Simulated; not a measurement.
# 2H-WSTe bilayer (2H stacking) in a perpendicular field

Aim: how the 2H-WSTe bilayer (2H stacking) screens a field along its normal, and what the field does to its bands. A positive field points along +c.

Calculated with an electronic-structure code; plane-wave DFT, PBE-D3(BJ), built-in PAW.

## (1) Starting point

The cell holds 6 atoms: 2 Te, 2 W and 2 S. Cell: a = 3.365 Å, b = 3.365 Å, c = 52.177 Å, α = 90.0°, β = 90.0°, γ = 120.0°. Regions: layer 1: 2H-WSTe, 3 atoms (1 Te, 1 W and 1 S); layer 2: 2H-WSTe, 3 atoms (1 Te, 1 W and 1 S). Vacuum lies along c.

## (2) Relaxation

The starting cell is a guess, so the in-plane lattice and the atoms are relaxed first, with the slab cut off from its images along the normal.

input.yaml reads:

```yaml
crystal:
  lattice:
    - [3.365, 0.0, 0.0]
    - [-1.6825, 2.9141754837, 0.0]
    - [0.0, 0.0, 52.1773003816]
  atoms:
    - { symbol: Te, position: [0.3333333333, 0.6666666667, 0.3986407853] }
    - { symbol: W, position: [0.0, 0.0, 0.4388139779] }
    - { symbol: S, position: [0.3333333333, 0.6666666667, 0.4698144598] }
    - { symbol: Te, position: [0.0, 0.0, 0.5301855402] }
    - { symbol: W, position: [0.3333333333, 0.6666666667, 0.5703587328] }
    - { symbol: S, position: [0.0, 0.0, 0.6013592147] }
  periodic: [true, true, false]
kpoints:
  mp_grid: { grid: [12, 12, 1] }
hamiltonian:
  xc: pbe
  dispersion: d3bj
scf:
  occupations: { method: fermi_dirac, width: 0.05 }
  convergence: { dr2_threshold: 1.0e-09 }
relax:
  f_tol: 0.004
  max_steps: 90
  cell: {}
output:
  write_potential: true
  write_density: true
  volumetric_format: npy
```

On the command line:

```sh
dft run input.yaml --threads 4 --pin off --max-ram 8192MiB --backend cpu --events-out ev --progress --plain --runs-dir out
```

Numbers of over 12 decimals in the logs are rounded to 6 here.

The program printed:

```text
Warning: relax.cell: scf.convergence.dr2_threshold = 1e-9 eV is looser than the 1.41701502635e-10 eV advised for a relaxation that steers and ends on the stress (1e-10 eV for each atom of the cell: 6, times the square of relax.cell.stress_2d_tol = 0.05 N/m over 20.6 Å (the atoms' height at the walk's start and 5 Å past either face), 2.430e-2 GPa, over a crystal's default 0.05). What an SCF threshold leaves in a stress goes as its square root, and in the free energy as the threshold itself, and one threshold admits the most on a small cell: [figures from the program's tests cut] Set scf.convergence.dr2_threshold to 1.41701502635e-10 eV or tighter. [rest of the remark cut]
Engine: dft, x86_64-unknown-linux-gnu
Pseudopotentials: kind: paw
Pseudopotential: Te, paw, valence charge 16, recommended cutoff 420 eV (normal), Te.paw
Pseudopotential: W, paw, valence charge 14, recommended cutoff 420 eV (normal), W.paw
Pseudopotential: S, paw, valence charge 6, recommended cutoff 420 eV (normal), S.paw
Functional definition: PBE
  parameter kappa = 0.804
  parameter beta = 0.066725
  exchange = pbe_x(kappa = kappa, mu = beta*pi^2/3)
  correlation = pbe_c(beta = beta)
Crystal: 6 atoms, lattice volume = 511.661 Å³
Basis set: ecut = 420 eV, 10087 PW (Γ), exchange–correlation on 48×48×720 points (8 copies of the dense FFT grid, shifted against one another)
Bands: 44, of which v1, the nominal top of the filled ones, is band 36 counted from 1 (35 counted from 0)
Symmetry: 6 space group operations
Space group: P3m1 (ITA 156), of the structure as read, at distance tolerance 8.0e-5 Å
k-points: 19 of 144 (time reversal used)
Non-local potential: Te, projectors of the file, l = 0: 2, l = 1: 2, l = 2: 2, l = 3: 2
Non-local potential: W, projectors of the file, l = 0: 3, l = 1: 2, l = 2: 2, l = 3: 1
Non-local potential: S, projectors of the file, l = 0: 2, l = 1: 2, l = 2: 2
PAW form: soft (Blöchl's): semilocal exchange-correlation on the pseudo side does not see the compensation charge
PAW one-centre angular grid: Te, 590 points (default); XC on 64 Gauss nodes
PAW one-centre angular grid: W, 590 points (default); XC on 64 Gauss nodes
PAW one-centre angular grid: S, 110 points (default); XC on 64 Gauss nodes
Initial density: superposition of atomic densities (neutral atoms: chi_scale 0, normalization atom), corrected by the library's trained network
Initial wavefunctions: pseudopotential atomic-orbital guess
Functional: x = pbe(κ = 0.804, μ = 0.219515), c = pbe(β = 0.066725)
SCF iter   1: F=—  HF=-36537.623035 eV  |F-HF|=—  |Δ(HF+E_count)|=         —  Δρ=3.27e-3  dr2=6.90e-1  ethr=1.77e-3  ⟨swp⟩=16.6  Hψ=5502  notcnv=0
preconditioner: auto → Resta (q_TF=auto, 1.968 Å⁻¹)  ε∞=2.8  [insulator: Δε(μ)=0.852 eV  Ē_g=7.339 eV  σ=0.050 eV  W_gap=1.00  n_scr=32 (ndim 8)  ℏωp=9.8 eV  f_vac=0.723  D(μ)=0.00/eV (n_scr^D=0)  ε∞_Penn≈2.8  vacuum switching on, ρ_ref=3.9e-3 e/Å³]
SCF iter   2: F=—  HF=-36537.998508 eV  |F-HF|=—  |Δ(HF+E_count)|=   3.75e-1  Δρ=1.57e-2  dr2=7.10e1  ethr=9.58e-4  ⟨swp⟩=4.2  Hψ=1626  notcnv=0  defer=37  recentre
preconditioner: auto → LDOS  [metal: Δε(μ)=0.014 eV  Ē_g=7.268 eV  σ=0.050 eV  W_gap=0.07  n_scr=32 (ndim 8)  ℏωp=9.8 eV  f_vac=0.723  D(μ)=8.22/eV (n_scr^D=28)  β→1.0]
SCF iter   3: F=—  HF=-36537.616752 eV  |F-HF|=—  |Δ(HF+E_count)|=   3.82e-1  Δρ=2.92e-3  dr2=6.26e-1  ethr=9.58e-4  ⟨swp⟩=3.8  Hψ=1466  notcnv=0  defer=17
SCF iter   4: F=—  HF=-36537.600760 eV  |F-HF|=—  |Δ(HF+E_count)|=   1.60e-2  Δρ=2.55e-3  dr2=4.95e-1  ethr=8.69e-4  ⟨swp⟩=1.8  Hψ=1111  notcnv=0  defer=15
SCF iter   5: F=—  HF=-36537.582070 eV  |F-HF|=—  |Δ(HF+E_count)|=   1.87e-2  Δρ=1.84e-3  dr2=2.98e-1  ethr=6.88e-4  ⟨swp⟩=1.9  Hψ=1008  notcnv=0  defer=17
SCF iter   6: F=—  HF=-36537.550334 eV  |F-HF|=—  |Δ(HF+E_count)|=   3.17e-2  Δρ=6.17e-4  dr2=2.24e-2  ethr=4.14e-4  ⟨swp⟩=4.3  Hψ=1477  notcnv=0  defer=29
SCF iter   7: F=—  HF=-36537.549102 eV  |F-HF|=—  |Δ(HF+E_count)|=   1.23e-3  Δρ=3.76e-4  dr2=4.68e-3  ethr=3.12e-5  ⟨swp⟩=3.0  Hψ=1425  notcnv=0  defer=23
SCF iter   8: F=—  HF=-36537.548913 eV  |F-HF|=—  |Δ(HF+E_count)|=   1.89e-4  Δρ=1.82e-4  dr2=5.21e-4  ethr=6.51e-6  ⟨swp⟩=2.6  Hψ=1146  notcnv=0  defer=23
SCF iter   9: F=—  HF=-36537.548975 eV  |F-HF|=—  |Δ(HF+E_count)|=   6.19e-5  Δρ=9.06e-5  dr2=6.90e-4  ethr=7.23e-7  ⟨swp⟩=3.0  Hψ=1406  notcnv=0  defer=23
SCF iter  10: F=—  HF=-36537.548954 eV  |F-HF|=—  |Δ(HF+E_count)|=   2.12e-5  Δρ=4.68e-5  dr2=4.76e-5  ethr=7.23e-7  ⟨swp⟩=2.6  Hψ=986  notcnv=0  defer=23
SCF iter  11: F=—  HF=-36537.548888 eV  |F-HF|=—  |Δ(HF+E_count)|=   6.65e-5  Δρ=2.23e-5  dr2=2.89e-5  ethr=6.60e-8  ⟨swp⟩=2.8  Hψ=1301  notcnv=0  defer=23
SCF iter  12: F=—  HF=-36537.548891 eV  |F-HF|=—  |Δ(HF+E_count)|=   2.98e-6  Δρ=1.09e-5  dr2=5.91e-6  ethr=4.01e-8  ⟨swp⟩=1.8  Hψ=974  notcnv=0  defer=23
SCF iter  13: F=—  HF=-36537.548767 eV  |F-HF|=—  |Δ(HF+E_count)|=   1.23e-4  Δρ=7.58e-6  dr2=4.27e-6  ethr=8.21e-9  ⟨swp⟩=2.1  Hψ=1064  notcnv=0  defer=23
SCF iter  14: F=—  HF=-36537.548767 eV  |F-HF|=—  |Δ(HF+E_count)|=   4.38e-8  Δρ=2.20e-6  dr2=2.04e-7  ethr=5.93e-9  ⟨swp⟩=1.6  Hψ=877  notcnv=0  defer=22
SCF iter  15: F=—  HF=-36537.548767 eV  |F-HF|=—  |Δ(HF+E_count)|=   2.13e-8  Δρ=1.09e-6  dr2=8.91e-9  ethr=2.84e-10  ⟨swp⟩=2.8  Hψ=1334  notcnv=0  defer=22
SCF iter  16: F=—  HF=-36537.548767 eV  |F-HF|=—  |Δ(HF+E_count)|=   1.10e-8  Δρ=8.22e-7  dr2=1.86e-8  ethr=1.24e-11  ⟨swp⟩=3.6  Hψ=1897  notcnv=0  defer=22
SCF iter  17: F=—  HF=-36537.548767 eV  |F-HF|=—  |Δ(HF+E_count)|=  9.46e-10  Δρ=2.21e-7  dr2=1.45e-9  ethr=1.24e-11  ⟨swp⟩=2.9  Hψ=1343  notcnv=0  defer=22
SCF iter  18: F=-36537.548767 eV  HF=-36537.548767 eV  |F-HF|=2.91e-11  |Δ(HF+E_count)|=  6.55e-11  Δρ=1.10e-7  dr2=2.02e-10  ethr=1.39e-12  ⟨swp⟩=12.5  Hψ=6639  notcnv=0
SCF 1 converged in 18 iterations: F = -36537.548767 eV  dr2 = 2.02e-10
  greatest PAW one-centre occupation: 1.000 electrons in one spin orbital (limit 2), on the W atom at site 4 (counted from 0), in its partial waves of l = 0
relax step   1: F+E_penalty+E_count = -36537.54876726 eV  Δ(F+E_penalty+E_count) = +0.000e0 eV  max|allowed force component| = 2.160e0 eV/Å  Δτ_max = 0.0000 Å  P = -12.243 N/m  Ω = 511.661 Å³  fix = [c, alpha, beta]  reactions: c -0.000 N/m  (18 SCF iters, accepted)
Crystal: 6 atoms, lattice volume = 503.129 Å³
Basis set: ecut = 420 eV, 9943 PW (Γ), exchange–correlation on 48×48×720 points (8 copies of the dense FFT grid, shifted against one another)
Initial density: handed on by an earlier stage of this run
Initial wavefunctions: those handed on with the density
[...]
SCF iter   9: F=—  HF=-36538.357093 eV  |F-HF|=—  |Δ(HF+E_count)|=   5.92e-6  Δρ=1.23e-5  dr2=6.67e-7  ethr=1.62e-8  ⟨swp⟩=3.2  Hψ=1393  notcnv=0  defer=25
SCF iter  10: F=—  HF=-36538.356969 eV  |F-HF|=—  |Δ(HF+E_count)|=   1.23e-4  Δρ=5.32e-6  dr2=4.82e-7  ethr=9.26e-10  ⟨swp⟩=3.5  Hψ=1807  notcnv=0  defer=25
SCF iter  11: F=—  HF=-36538.356969 eV  |F-HF|=—  |Δ(HF+E_count)|=   3.06e-8  Δρ=1.36e-6  dr2=1.70e-8  ethr=6.70e-10  ⟨swp⟩=2.9  Hψ=1227  notcnv=0  defer=25
SCF iter  12: F=—  HF=-36538.356969 eV  |F-HF|=—  |Δ(HF+E_count)|=   5.73e-9  Δρ=6.67e-7  dr2=2.50e-9  ethr=2.36e-11  ⟨swp⟩=3.7  Hψ=1816  notcnv=0  defer=25
SCF iter  13: F=-36538.356969 eV  HF=-36538.356969 eV  |F-HF|=1.00e-9  |Δ(HF+E_count)|=   3.30e-9  Δρ=2.22e-7  dr2=3.44e-10  ethr=1.39e-12  ⟨swp⟩=13.6  Hψ=7053  notcnv=0
SCF 3 converged in 13 iterations: F = -36538.356969 eV  dr2 = 3.44e-10
relax step   3: F+E_penalty+E_count = -36538.35696940 eV  Δ(F+E_penalty+E_count) = -6.642e-2 eV  max|allowed force component| = 1.424e-1 eV/Å  Δτ_max = 0.1927 Å  P = -0.265 N/m  Ω = 498.452 Å³  energy of the carried Pulay correction = +6.169e-4 eV  fix = [c, alpha, beta]  reactions: c -0.000 N/m  (13 SCF iters, accepted)
[...]
relax step   4: F+E_penalty+E_count = -36538.35535570 eV  Δ(F+E_penalty+E_count) = +1.614e-3 eV  max|allowed force component| = 5.384e-2 eV/Å  Δτ_max = 0.1065 Å  P = +0.140 N/m  Ω = 499.756 Å³  energy of the carried Pulay correction = +5.552e-4 eV  fix = [c, alpha, beta]  (14 SCF iters, rejected (line search))
[...]
relax step   5: F+E_penalty+E_count = -36538.36023793 eV  Δ(F+E_penalty+E_count) = -3.269e-3 eV  max|allowed force component| = 1.431e-2 eV/Å  Δτ_max = 0.0346 Å  P = +0.050 N/m  Ω = 499.307 Å³  energy of the carried Pulay correction = +5.764e-4 eV  fix = [c, alpha, beta]  reactions: c +0.000 N/m  (12 SCF iters, accepted)
[...]
relax step   6: F+E_penalty+E_count = -36538.36035998 eV  Δ(F+E_penalty+E_count) = -1.220e-4 eV  max|allowed force component| = 3.273e-3 eV/Å  Δτ_max = 0.0115 Å  P = +0.013 N/m  Ω = 499.582 Å³  energy of the carried Pulay correction = +5.634e-4 eV  fix = [c, alpha, beta]  reactions: c +0.000 N/m  (10 SCF iters, accepted)
Initial wavefunctions: pseudopotential atomic-orbital guess (no wavefunctions were taken with the density)
iter 1 solved again at ethr=1.89e-7 eV; its pass at ethr=3.10e-3 eV (dr2=1.36e-4 eV) is discarded
SCF iter   1: F=—  HF=-36538.359941 eV  |F-HF|=—  |Δ(HF+E_count)|=         —  Δρ=1.90e-5  dr2=2.49e-7  ethr=1.89e-7  ⟨swp⟩=6.5  Hψ=9817  notcnv=0
preconditioner: auto → LDOS  [insulator: Δε(μ)=0.231 eV  Ē_g=7.946 eV  σ=0.050 eV  W_gap=0.76  n_scr=32 (ndim 8)  ℏωp=10.0 eV  f_vac=0.736  D(μ)=0.32/eV (n_scr^D=4)  ε∞_Penn≈2.6  β→1.0]
SCF iter   2: F=—  HF=-36538.359744 eV  |F-HF|=—  |Δ(HF+E_count)|=   1.97e-4  Δρ=3.03e-6  dr2=3.79e-8  ethr=3.46e-10  ⟨swp⟩=5.0  Hψ=2702  notcnv=0
SCF iter   3: F=—  HF=-36538.359744 eV  |F-HF|=—  |Δ(HF+E_count)|=   8.80e-9  Δρ=1.77e-6  dr2=1.29e-7  ethr=5.26e-11  ⟨swp⟩=3.1  Hψ=1864  notcnv=0
SCF iter   4: F=—  HF=-36538.359744 eV  |F-HF|=—  |Δ(HF+E_count)|=   9.88e-9  Δρ=1.10e-6  dr2=4.56e-8  ethr=5.26e-11  ⟨swp⟩=3.3  Hψ=1492  notcnv=0
SCF iter   5: F=—  HF=-36538.359744 eV  |F-HF|=—  |Δ(HF+E_count)|=   3.27e-9  Δρ=6.06e-7  dr2=1.07e-8  ethr=5.26e-11  ⟨swp⟩=1.7  Hψ=987  notcnv=0
SCF iter   6: F=-36538.359744 eV  HF=-36538.359744 eV  |F-HF|=6.04e-10  |Δ(HF+E_count)|=  5.31e-10  Δρ=1.45e-7  dr2=3.79e-10  ethr=1.39e-12  ⟨swp⟩=16.0  Hψ=8180  notcnv=0
SCF 7 converged in 6 iterations: F = -36538.359744 eV  dr2 = 3.79e-10
relax step   7: F+E_penalty+E_count = -36538.35974355 eV  Δ(F+E_penalty+E_count) = +6.164e-4 eV  max|allowed force component| = 3.275e-3 eV/Å  Δτ_max = 0.0000 Å  P = +0.017 N/m  Ω = 499.582 Å³  fix = [c, alpha, beta]  reactions: c +0.000 N/m  stress off target by 1.69e-2 N/m on what of the cell is left free  SCF on the basis re-selected at this cell (its energy is not comparable with the rows above)  (6 SCF iters)
basis re-selected at this cell: Δ(F+E_penalty+E_count) = +6.164e-4 eV, ΔP = +0.004 N/m vs the last step (what re-selecting the basis moved, of the pressure what is left beyond the Pulay correction that the steps carried, after the strain that the cell walked since its last selection, with what the two solves' SCF thresholds leave and, on support functions, any second-order correction that the steps lacked; it is no m [...]
WARN: The output density's exchange-correlation potential varies sharply where the density is thin. Do not read a vacuum level from v_tot or v_xc, or from such a field of the output density. On a cell that repeats whose density bears no net charge and no dipole along the vacuum's axis use v_es (v_loc + v_h of the components); under efield.dipole_correction with no amplitude use v_es + v_field, which holds any externa [...]
SCF converged after 6 iterations
Free energy (F): -36538.359744 eV
Harris-Foulkes:  -36538.359744 eV  (|F-HF|=6.04e-10)
Internal energy: -36538.356181 eV  (E = F + TS)
E sigma→0 (E₀):  -36538.357962 eV
Entropy (-TS):   -0.003563 eV (-0.594 meV/atom)
Fermi energy:    -4.376924 eV
--- Per-component energies (eV) ---
  E_band       = -2037.915057
  E_kinetic    = 1480.554838
  E_local      = -445523.246288  (includes V_loc(G=0)·N_el)
  E_nonlocal   = -561.019542
  E_hartree    = 222225.518382
  E_xc         = -978.586740
  E_vxc        = -863.477811  (∫ρ·V_xc dr)
  E_paw        = -27651.503860  (= ΣΔE_a)
  E_vpaw       = -1021.766437  (= ΣTr[D̂ρ^β])
  E_aug_tail   = -0.000493  (compensation charges beyond the density's cutoff)
  E_ewald      = 214472.453806
  E_disp       = -2.526284  (pairwise vdW)
  E_smearing   = -0.003563  (= −TS)
  E_closure    = -0.000000  (closes the sum)
  Σ components = -36538.359744   (vs F -36538.359744, Δ=0.00e0)
--- Forces (eV/Å), atoms counted from 1 ---
  atom   1  Te    -0.00000000    -0.00000000     0.00115218
  atom   2  W      0.00000000     0.00000000    -0.00327570
  atom   3  S      0.00000000    -0.00000000     0.00108242
  atom   4  Te     0.00000000     0.00000000     0.00099539
  atom   5  W      0.00000000    -0.00000000    -0.00189444
  atom   6  S     -0.00000000     0.00000000     0.00193763
  max |Σ_I F_I| component: 2.52e-6 eV/Å
--- 2D stress c σ (N/m, compression-positive) ---
        0.016888       0.000000       0.000000
        0.000000       0.016888       0.000000
        0.000000       0.000000       0.000000
  P = ½ c Tr σ = 0.0169 N/m
--- Band table (eV; the first three rows and the last of 19) ---
  k-point 0: bands = [... 32 lower, -5.3216, -5.3216, -5.1658, -4.4448, -2.8698, -2.8698, -1.9657, -1.7595, ... 4 higher]
  k-point 1: bands = [... 32 lower, -5.6035, -5.4214, -5.2043, -4.5119, -2.9150, -2.8014, -2.4130, -1.8731, ... 4 higher]
  k-point 2: bands = [... 32 lower, -6.1175, -5.6352, -5.5765, -4.7674, -3.4582, -2.8798, -2.7815, -2.2471, ... 4 higher]
  k-point 18: bands = [... 32 lower, -7.6627, -6.6892, -5.8474, -4.7809, -4.1549, -3.2194, -3.0629, -2.2372, ... 4 higher]
  the weakly bound empty levels are not read free of the cell's end (no_gap_told)
--- Relaxed structure (6 steps of the walk, 5 accepted, 1 SCFs on fresh bases) ---
  F+E_penalty+E_count = -36538.35974355 eV   max|allowed force component| = 3.275e-3 eV/Å   (the final SCF, on the basis selected at the relaxed cell)
  cell:  # Å, volume = 499.5823 Å³
    - [3.325044, 0.0, 0]
    - [-1.662522, 2.879572, 0]
    - [0, 0, 52.1773003816]
  atoms:
    - { symbol: Te, position: [0.333333, 0.666667, 0.405457] }
    - { symbol: W, position: [3.945516096814287e-18, -2.775557561562891e-17, 0.442252] }
    - { symbol: S, position: [0.333333, 0.666667, 0.470767] }
    - { symbol: Te, position: [-7.758794635367557e-19, -2.775557561562892e-17, 0.529509] }
    - { symbol: W, position: [0.333333, 0.666667, 0.566343] }
    - { symbol: S, position: [-7.477778726666061e-18, -2.775557561562892e-17, 0.594844] }
```

Elapsed: 3.5 min, on 4 threads of AMD EPYC (Zen 3), shared host; peak memory 1.1 GiB; 13 min of CPU time.

The steps of the relaxation:

```
step  energy less that of the first step (eV)  largest force component (eV/Å)  volume (Å³)
   1                                   0.0000                          2.1596       511.66
   2                                  -0.7418                          0.8967       503.13
   3                                  -0.8082                          0.1424       498.45
   4                                  -0.8066                          0.0538       499.76
   5                                  -0.8115                          0.0143       499.31
   6                                  -0.8116                          0.0033       499.58
  7*                                  -0.8110                          0.0033       499.58
```

Relaxation steps marked * repeat the geometry before them on a plane-wave basis chosen anew for their cell, so energy and pressure can jump there. Relaxation step 4 was tried and not accepted.

The run keeps the 6 symmetry operations that it works with, so distortions that break them were not tested.

```
cell as run  before  after  change
      a (Å)   3.365  3.325  -1.2 %
      b (Å)   3.365  3.325  -1.2 %
```

The atoms that moved most (Å, along periodic axes as changes of fractional coordinates times the final cell, across vacuum about the mean position):

```
atom     dx     dy      dz  length
 Te1  0.000  0.000   0.356   0.356
  S6  0.000  0.000  -0.340   0.340
  W5  0.000  0.000  -0.210   0.210
  W2  0.000  0.000   0.179   0.179
  S3  0.000  0.000   0.050   0.050
 Te4  0.000  0.000  -0.035   0.035
```

The relaxed structure:

```xyz
6
Lattice="3.3250 0.0000 0.0000 -1.6625 2.8796 0.0000 0.0000 0.0000 52.1773" Properties=species:S:1:pos:R:3
Te    0.0000    1.9197   21.1557
W     0.0000    0.0000   23.0755
S     0.0000    1.9197   24.5634
Te    0.0000    0.0000   27.6284
W     0.0000    1.9197   29.5503
S     0.0000    0.0000   31.0373
```

This step gave:

| Property | Result |
| --- | --- |
| energy at zero smearing | -36538.3580 eV |

The lattice constant a goes from 3.365 to 3.325 Å.

(Continued in part 2 of 3.)

[Logs are printed without paths, hosts, clocks, repeated set-up lines and the standing remarks that a program may print on its own settings, such as how far it seeks lower states.]

[Hosts, paths, dates, database ids (printed as entryN), source tags and the programs' standing remarks are cut or masked in the printed files.]

[Maps of the electrostatic potential energy from the program leave out the sawtooth potential of an applied field or a dipole correction, so their vacuum need not be flat; planar profiles and work functions include it.]
